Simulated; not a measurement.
# Scatterers in a linear In chain, part 2 of 6

Wanted: T(E), conductance and thermopower of the chain with each of a few defects.

DFT LDA, plane waves, PAW; relaxation of a chain's period (the session's first sound run).

So far. Step 2 (Relaxation of atoms and period): The cell's length comes to 2.683 Å with no moment.

## Step 3: The perfect wire

This step: DFT LDA, plane waves, PAW; channels and complex bands of a perfect chain.

At the relaxed period the Bloch states of the perfect chain are found at each energy: those that move forward count the open channels, and those that decay describe how a disturbance dies away inside the wire itself. An energy step of 0.035 eV is under the 0.039 eV that the program asks for its thermal average at 300 K.

input.yaml reads:

```yaml
crystal:
  lattice:
    - [7.5, 0.0, 0.0]
    - [0.0, 7.5, 0.0]
    - [0.0, 0.0, 2.6834717771]
  atoms:
    - { symbol: In, position: [0.5, 0.5, 0.0] }
kpoints:
  mp_grid: { grid: [1, 1, 30] }
scf:
  occupations: { method: fermi_dirac, width: 0.05 }
hamiltonian:
  xc: lda
output:
  transmission:
    e_range: [-2, 2]
    de: 0.035
    kmesh: [1, 1]
    reduced_basis: true
    leads: [[0, 0]]
```

Launch:

```
dft run input.yaml --threads 4 --pin off --max-ram 8192MiB --backend cpu --events-out ev --progress --plain --runs-dir out
```

Numbers of over 12 decimals in the logs are rounded to 6 here.

Output:

```text
[...]
Crystal: 1 atoms, lattice volume = 150.945 Å³
Basis set: ecut = 420 eV, 3017 PW (Γ)
Bands: 11, of which v1, the nominal top of the filled ones, is band 7 counted from 1 (6 counted from 0)
Symmetry: 16 space group operations
[...]
k-points: 16 of 30
[...]
SCF iter   1: F=—  HF=-5455.582575 eV  |F-HF|=—  |Δ(HF+E_count)|=         —  Δρ=3.10e-3  dr2=1.96e-2  ethr=1.77e-3  ⟨swp⟩=5.8  Hψ=1167  notcnv=0
[...]
SCF iter   7: F=-5455.576430 eV  HF=-5455.576430 eV  |F-HF|=1.27e-9  |Δ(HF+E_count)|=   6.11e-8  Δρ=6.39e-7  dr2=7.23e-10  ethr=4.93e-10  ⟨swp⟩=1.0  Hψ=436  notcnv=0
SCF 1 converged in 7 iterations: F = -5455.576430 eV  dr2 = 7.23e-10
[...]
transmission: 4 of 24 steps passed
transmission: 8 of 24 steps passed
[...]
transmission: 24 of 24 steps passed
SCF converged after 7 iterations
Free energy (F): -5455.576430 eV
[...]
Internal energy: -5455.561184 eV  (E = F + TS)
E sigma→0 (E₀):  -5455.568807 eV
Entropy (-TS):   -0.015245 eV (-15.245 meV/atom)
Fermi energy:    -1.472005 eV
[...]
--- Band table (eV; the first three rows and the last of 16) ---
  k-point 0: bands = [... 3 lower, -15.8137, -15.8137, -8.1991, -1.7366, -1.7366, 1.2891, 2.5538, 4.0540]
  k-point 1: bands = [... 3 lower, -15.8214, -15.8214, -8.1774, -1.7082, -1.7082, 1.3115, 2.5764, 4.0760]
  k-point 2: bands = [... 3 lower, -15.8441, -15.8441, -8.1120, -1.6232, -1.6232, 1.3788, 2.6444, 4.1419]
  k-point 15: bands = [... 3 lower, -16.0867, -15.5165, -2.7348, -2.2763, 2.8704, 2.8704, 5.5523, 5.5523]
--- Transmission ---
  basis      : 497 plane waves across, 4 finite elements along
  points     : 1, standing for a mesh of 1 x 1
  filling    : by the input's occupations and mesh, since the crystals that have channels conduct as metals do. If one of these is a semiconductor, that mesh has misplaced its level
  energies   : 115 from -2.000000 to 1.990000 eV about the Fermi level, 0.035000 eV apart; the leads are filled to 0.000000 eV, and channels, transmission and decay are at -0.005000 eV
  crystal 0  : In1, at the sites [0, 0], period 2.6835 Å: whole cells are its period
    offset         : up to 0.0000 Å between an atom of the period and one for which it stands
    filled         : 16.5 meV under the level at which it is neutral
    channels       : 3.000000e0 a spin
    conductance    : 4.1322e14 S/m² at 300 K; may be off by some 0.0 % by where its bands' edges are placed, 0.0 % from the distance to neutral
```

Wall time 4.9 s (4 threads of Intel Xeon 6975P-C (Granite Rapids), shared host); peak memory 0.53 GiB; 17 s of CPU time.

This step gave:

| Quantity | Value |
| --- | --- |
| energy at zero smearing | -5455.5688 eV |
| channels at the energy nearest the Fermi level, one spin | 3 |
| conductance of the lead as this run defines it | 3.000 G₀ |
| band gap | 0 eV |

The open channels of the lead, one spin by energy, zero at the Fermi level:

energy (eV), open channels of the lead, one spin and a bar:
```
    -2.00       1.00 ##########
    -1.90       1.00 ##########
    -1.79       1.00 ##########
    -1.69       1.00 ##########
    -1.58       1.00 ##########
    -1.48       1.00 ##########
    -1.37       1.00 ##########
    -1.23       0.00 
    -1.12       0.00 
    -1.02       0.00 
    -0.92       0.00 
    -0.81       0.00 
    -0.70       1.00 ##########
    -0.60       1.00 ##########
    -0.49       1.00 ##########
    -0.39       1.00 ##########
    -0.28       1.00 ##########
    -0.18       3.00 ##############################
    -0.07       3.00 ##############################
    -0.01       3.00 ##############################
     0.07       3.00 ##############################
     0.17       3.00 ##############################
     0.28       3.00 ##############################
     0.38       3.00 ##############################
     0.48       3.00 ##############################
     0.59       3.00 ##############################
     0.69       3.00 ##############################
     0.80       3.00 ##############################
     0.91       3.00 ##############################
     1.01       3.00 ##############################
     1.11       3.00 ##############################
     1.22       3.00 ##############################
     1.36       3.00 ##############################
     1.47       3.00 ##############################
     1.57       3.00 ##############################
     1.68       3.00 ##############################
     1.78       3.00 ##############################
     1.89       3.00 ##############################
     1.99       3.00 ##############################
```

The slowest values at each energy, most degenerate partners merged, listed up to 1.5 1/Å. Im kz of the slowest decaying states against energy, zero at the Fermi level:

| energy (eV) | decay 1 (Å⁻¹) | decay 2 (Å⁻¹) | decay 3 (Å⁻¹) | decay 4 (Å⁻¹) |
| --- | --- | --- | --- | --- |
| -2.000 | 0.589 | 1.14 | 1.28 | 1.36 |
| -1.790 | 0.555 | 1.11 | 1.25 | 1.34 |
| -1.615 | 0.524 | 1.09 | 1.23 | 1.33 |
| -1.405 | 0.483 | 1.07 | 1.21 | 1.31 |
| -1.195 | 0.0157 | 0.438 | 1.04 | 1.19 |
| -0.985 | 0.0214 | 0.387 | 1.01 | 1.16 |
| -0.810 | 0.0048 | 0.338 | 0.986 | 1.14 |
| -0.600 | 0.266 | 0.957 | 1.12 | 1.25 |
| -0.390 | 0.163 | 0.926 | 1.09 | 1.23 |
| -0.215 | 0.900 | 1.07 | 1.21 | 1.26 |
| -0.005 | 0.868 | 1.04 | 1.19 | 1.24 |
| 0.205 | 0.834 | 1.01 | 1.18 | 1.22 |
| 0.415 | 0.799 | 0.986 | 1.16 | 1.19 |
| 0.590 | 0.768 | 0.962 | 1.14 | 1.17 |
| 0.800 | 0.730 | 0.932 | 1.12 | 1.15 |
| 1.010 | 0.690 | 0.901 | 1.10 | 1.12 |
| 1.185 | 0.654 | 0.875 | 1.08 | 1.10 |
| 1.395 | 0.609 | 0.842 | 1.06 | 1.07 |
| 1.605 | 0.560 | 0.807 | 1.03 | 1.04 |
| 1.815 | 0.507 | 0.772 | 1.01 | 1.02 |

By hand: the program gives 4.1322 × 10^14 S/m² over the cell's cross-section of 56.25 Å² = 5.625 × 10^-19 m², so one cell conducts 2.324 × 10^-4 S. Divided by G0 = 2e²/h = 7.748 × 10^-5 S this is 3.00 G0, a resistance of 4.30 kΩ.

At the computed energy nearest the Fermi level there are 3 channels a spin, and the thermal average gives 3.00 G₀.

## Step 4: Relaxing the junction, 14 atoms, defect CC set into the chain

This step: DFT LDA, plane waves, PAW; relaxation of a junction in a chain, ends held.

System of this step: linear In chain, CC set into the chain. The cell holds 14 atoms: 12 In and 2 C. Its edges and angles: a = 7.500 Å, b = 7.500 Å, c = 34.972 Å, α = 90.0°, β = 90.0°, γ = 90.0°. Regions: held atoms, 7 atoms (7 In); free atoms, 7 atoms (5 In and 2 C). Vacuum lies along a and b. The structure's axis is c.

7 atoms at the defect are free to relax, while 7 stay where the perfect chain has them, so that the ends still repeat as a lead.

input.yaml reads:

```yaml
crystal:
  lattice:
    - [7.5, 0.0, 0.0]
    - [0.0, 7.5, 0.0]
    - [0.0, 0.0, 34.9724613256]
  atoms:
    - { symbol: In, position: [0.5, 0.5, 0.0] }
    - { symbol: In, position: [0.5, 0.5, 0.076730996] }
    - { symbol: In, position: [0.5, 0.5, 0.153461991] }
    - { symbol: In, position: [0.5, 0.5, 0.230192987] }
    - { symbol: In, position: [0.5, 0.5, 0.306923983] }
    - { symbol: In, position: [0.5, 0.5, 0.383654978] }
    - { symbol: In, position: [0.5, 0.5, 0.460385974] }
    - { symbol: In, position: [0.5, 0.5, 0.616345022] }
    - { symbol: In, position: [0.5, 0.5, 0.693076017] }
    - { symbol: In, position: [0.5, 0.5, 0.769807013] }
    - { symbol: In, position: [0.5, 0.5, 0.846538009] }
    - { symbol: In, position: [0.5, 0.5, 0.923269004] }
    - { symbol: C, position: [0.5, 0.5, 0.519603996] }
    - { symbol: C, position: [0.5, 0.5, 0.555918283] }
kpoints:
  mp_grid: { grid: [1, 1, 2] }
scf:
  occupations: { method: fermi_dirac, width: 0.05 }
hamiltonian:
  xc: lda
relax:
  constraints: [{ sites: [0, 1, 2, 3, 9, 10, 11] }]
  f_tol: 0.03
  max_steps: 40
```

Output:

```text
[...]
Crystal: 14 atoms, lattice volume = 1967.201 Å³
Basis set: ecut = 420 eV, 38501 PW (Γ)
Bands: 99, of which v1, the nominal top of the filled ones, is band 82 counted from 1 (81 counted from 0)
Symmetry: 8 space group operations
[...]
k-points: 2
[...]
SCF iter   1: F=—  HF=-65948.872776 eV  |F-HF|=—  |Δ(HF+E_count)|=         —  Δρ=5.08e-3  dr2=1.74e1  ethr=1.77e-3  ⟨swp⟩=6.0  Hψ=694  notcnv=0
[...]
SCF iter   8: F=-65948.387975 eV  HF=-65948.387986 eV  |F-HF|=1.09e-5  |Δ(HF+E_count)|=   1.76e-5  Δρ=1.38e-5  dr2=1.52e-5  ethr=1.37e-8  ⟨swp⟩=3.0  Hψ=773  notcnv=0
SCF 1 converged in 8 iterations: F = -65948.387975 eV  dr2 = 1.52e-5
[...]
relax step   1: F+E_penalty+E_count = -65948.38797550 eV  Δ(F+E_penalty+E_count) = +0.000e0 eV  max|allowed force component| = 2.243e0 eV/Å  Δτ_max = 0.0000 Å  (8 SCF iters, dr2 threshold 2.25e-5 eV, accepted)
[...]
SCF iter   5: F=-65948.449949 eV  HF=-65948.449974 eV  |F-HF|=2.53e-5  |Δ(HF+E_count)|=   1.94e-5  Δρ=2.32e-5  dr2=4.08e-5  ethr=6.10e-8  ⟨swp⟩=4.0  Hψ=689  notcnv=0
SCF 2 converged in 5 iterations: F = -65948.449949 eV  dr2 = 4.08e-5
relax step   2: F+E_penalty+E_count = -65948.44994917 eV  Δ(F+E_penalty+E_count) = -6.197e-2 eV  max|allowed force component| = 3.473e-1 eV/Å  Δτ_max = 0.0548 Å  (5 SCF iters, dr2 threshold 1.00e-4 eV, accepted)
SCF iter   1: F=—  HF=-65948.459237 eV  |F-HF|=—  |Δ(HF+E_count)|=         —  Δρ=1.10e-3  dr2=6.28e-2  ethr=2.48e-4  ⟨swp⟩=4.0  Hψ=351  notcnv=0  defer=5
[...]
SCF iter   6: F=-65948.452975 eV  HF=-65948.452976 eV  |F-HF|=8.63e-7  |Δ(HF+E_count)|=   1.87e-6  Δρ=4.00e-6  dr2=1.19e-6  ethr=4.60e-9  ⟨swp⟩=5.0  Hψ=596  notcnv=0
SCF 3 converged in 6 iterations: F = -65948.452975 eV  dr2 = 1.19e-6
relax step   3: F+E_penalty+E_count = -65948.45297522 eV  Δ(F+E_penalty+E_count) = -3.026e-3 eV  max|allowed force component| = 1.043e-1 eV/Å  Δτ_max = 0.0276 Å  (6 SCF iters, dr2 threshold 7.54e-6 eV, accepted)
[...]
relax step   4: F+E_penalty+E_count = -65948.45452881 eV  Δ(F+E_penalty+E_count) = -1.554e-3 eV  max|allowed force component| = 1.083e-1 eV/Å  Δτ_max = 0.0226 Å  (8 SCF iters, accepted)
[...]
relax step   5: F+E_penalty+E_count = -65948.46255637 eV  Δ(F+E_penalty+E_count) = -8.028e-3 eV  max|allowed force component| = 3.670e-1 eV/Å  Δτ_max = 0.1939 Å  (10 SCF iters, dr2 threshold 1.06e-6 eV, accepted)
[...]
relax step   6: F+E_penalty+E_count = -65948.46525306 eV  Δ(F+E_penalty+E_count) = -2.697e-3 eV  max|allowed force component| = 1.622e-1 eV/Å  Δτ_max = 0.0424 Å  (5 SCF iters, dr2 threshold 1.00e-4 eV, accepted)
[...]
relax step   7: F+E_penalty+E_count = -65948.46724352 eV  Δ(F+E_penalty+E_count) = -1.990e-3 eV  max|allowed force component| = 7.904e-2 eV/Å  Δτ_max = 0.0489 Å  (7 SCF iters, dr2 threshold 5.14e-6 eV, accepted)
[...]
relax step   8: F+E_penalty+E_count = -65948.46760984 eV  Δ(F+E_penalty+E_count) = -3.663e-4 eV  max|allowed force component| = 2.871e-3 eV/Å  Δτ_max = 0.0080 Å  (6 SCF iters, dr2 threshold 1.22e-6 eV, accepted)
[...]
SCF iter   4: F=-65948.467610 eV  HF=-65948.467610 eV  |F-HF|=1.64e-8  |Δ(HF+E_count)|=   1.95e-8  Δρ=5.67e-7  dr2=2.11e-8  ethr=6.10e-11  ⟨swp⟩=4.5  Hψ=578  notcnv=0
SCF 9 converged in 4 iterations: F = -65948.467610 eV  dr2 = 2.11e-8
relax step   9: F+E_penalty+E_count = -65948.46761040 eV  Δ(F+E_penalty+E_count) = -5.534e-7 eV  max|allowed force component| = 2.813e-3 eV/Å  Δτ_max = 0.0000 Å  (4 SCF iters, accepted)
SCF converged after 4 iterations
Free energy (F): -65948.467610 eV
[...]
Internal energy: -65948.291694 eV  (E = F + TS)
E sigma→0 (E₀):  -65948.379652 eV
Entropy (-TS):   -0.175916 eV (-12.565 meV/atom)
Fermi energy:    -1.561469 eV
[...]
--- Forces (eV/Å), atoms counted from 1 ---
  atom   1  In    -0.00000000     0.00000000    -0.06435207
  atom   2  In     0.00000000     0.00000000    -0.08485887
  atom   3  In    -0.00000000     0.00000000    -0.14670776
  atom   4  In     0.00000000     0.00000000     0.45983792
  atom   5  In    -0.00000000     0.00000000    -0.00082511
  atom   6  In    -0.00000000     0.00000000     0.00196817
  atom   7  In     0.00000000     0.00000000    -0.00086458
  atom   8  In     0.00000000     0.00000000    -0.00047467
  atom   9  In    -0.00000000     0.00000000     0.00281281
  atom  10  In    -0.00000000     0.00000000     0.15323152
  atom  11  In    -0.00000000     0.00000000    -0.24779680
  atom  12  In     0.00000000     0.00000000    -0.07229181
  atom  13  C      0.00000000     0.00000000    -0.00120258
  atom  14  C     -0.00000000     0.00000000     0.00143832
  max |Σ_I F_I| component: 8.55e-5 eV/Å
--- Relaxed structure (9 steps of the walk, 9 accepted, 0 SCFs on fresh bases) ---
  F+E_penalty+E_count = -65948.46761040 eV   max|allowed force component| = 2.813e-3 eV/Å
  atoms:
    - { symbol: In, position: [0.5, 0.5, 0.0] }
    - { symbol: In, position: [0.5, 0.5, 0.076730996] }
    - { symbol: In, position: [0.5, 0.5, 0.153461991] }
    - { symbol: In, position: [0.5, 0.5, 0.230193] }
    - { symbol: In, position: [0.5, 0.5, 0.310276] }
    - { symbol: In, position: [0.5, 0.5, 0.389621] }
    - { symbol: In, position: [0.5, 0.5, 0.468339] }
    - { symbol: In, position: [0.5, 0.5, 0.621156] }
    - { symbol: In, position: [0.5, 0.5, 0.695376] }
    - { symbol: In, position: [0.5, 0.5, 0.769807013] }
    - { symbol: In, position: [0.5, 0.5, 0.846538] }
    - { symbol: In, position: [0.5, 0.5, 0.923269004] }
    - { symbol: C, position: [0.5, 0.5, 0.527634] }
    - { symbol: C, position: [0.5, 0.5, 0.563015] }
```

Wall time 24 s (4 threads); peak memory 2.3 GiB.

Step by step:

| step | energy less that of the first step (eV) | largest force component (eV/Å) |
| --- | --- | --- |
| 1 | 0.0000 | 2.2429 |
| 2 | -0.0620 | 0.3473 |
| 3 | -0.0650 | 0.1043 |
| 4 | -0.0666 | 0.1083 |
| 5 | -0.0746 | 0.3669 |
| 6 | -0.0773 | 0.1622 |
| 7 | -0.0793 | 0.0790 |
| 8 | -0.0796 | 0.0029 |
| 9 | -0.0796 | 0.0028 |

The run keeps the 8 symmetry operations that it works with, so distortions that break them were not tested.

The atoms that moved most (Å):

| atom | dx | dy | dz | length |
| --- | --- | --- | --- | --- |
| C13 | 0.000 | 0.000 | 0.281 | 0.281 |
| In7 | 0.000 | 0.000 | 0.278 | 0.278 |
| C14 | 0.000 | 0.000 | 0.248 | 0.248 |
| In6 | 0.000 | 0.000 | 0.209 | 0.209 |
| In8 | 0.000 | 0.000 | 0.168 | 0.168 |
| In5 | 0.000 | 0.000 | 0.117 | 0.117 |
| In9 | 0.000 | 0.000 | 0.080 | 0.080 |

This step gave:

* energy at zero smearing: -65948.3797 eV

The largest force component on a free atom ends at 0.003 eV/Å, under the limit of 0.03. The first C ends nearest to C at 1.24 Å and In at 2.07 Å.

[end of part 2 of 6]

[Logs are printed without paths, hosts, clocks, repeated set-up lines and the standing remarks that a program may print on its own settings, such as how far it seeks lower states.]

[Hosts, paths, dates, database ids (printed as entryN), source tags and the programs' standing remarks are cut or masked in the printed files.]
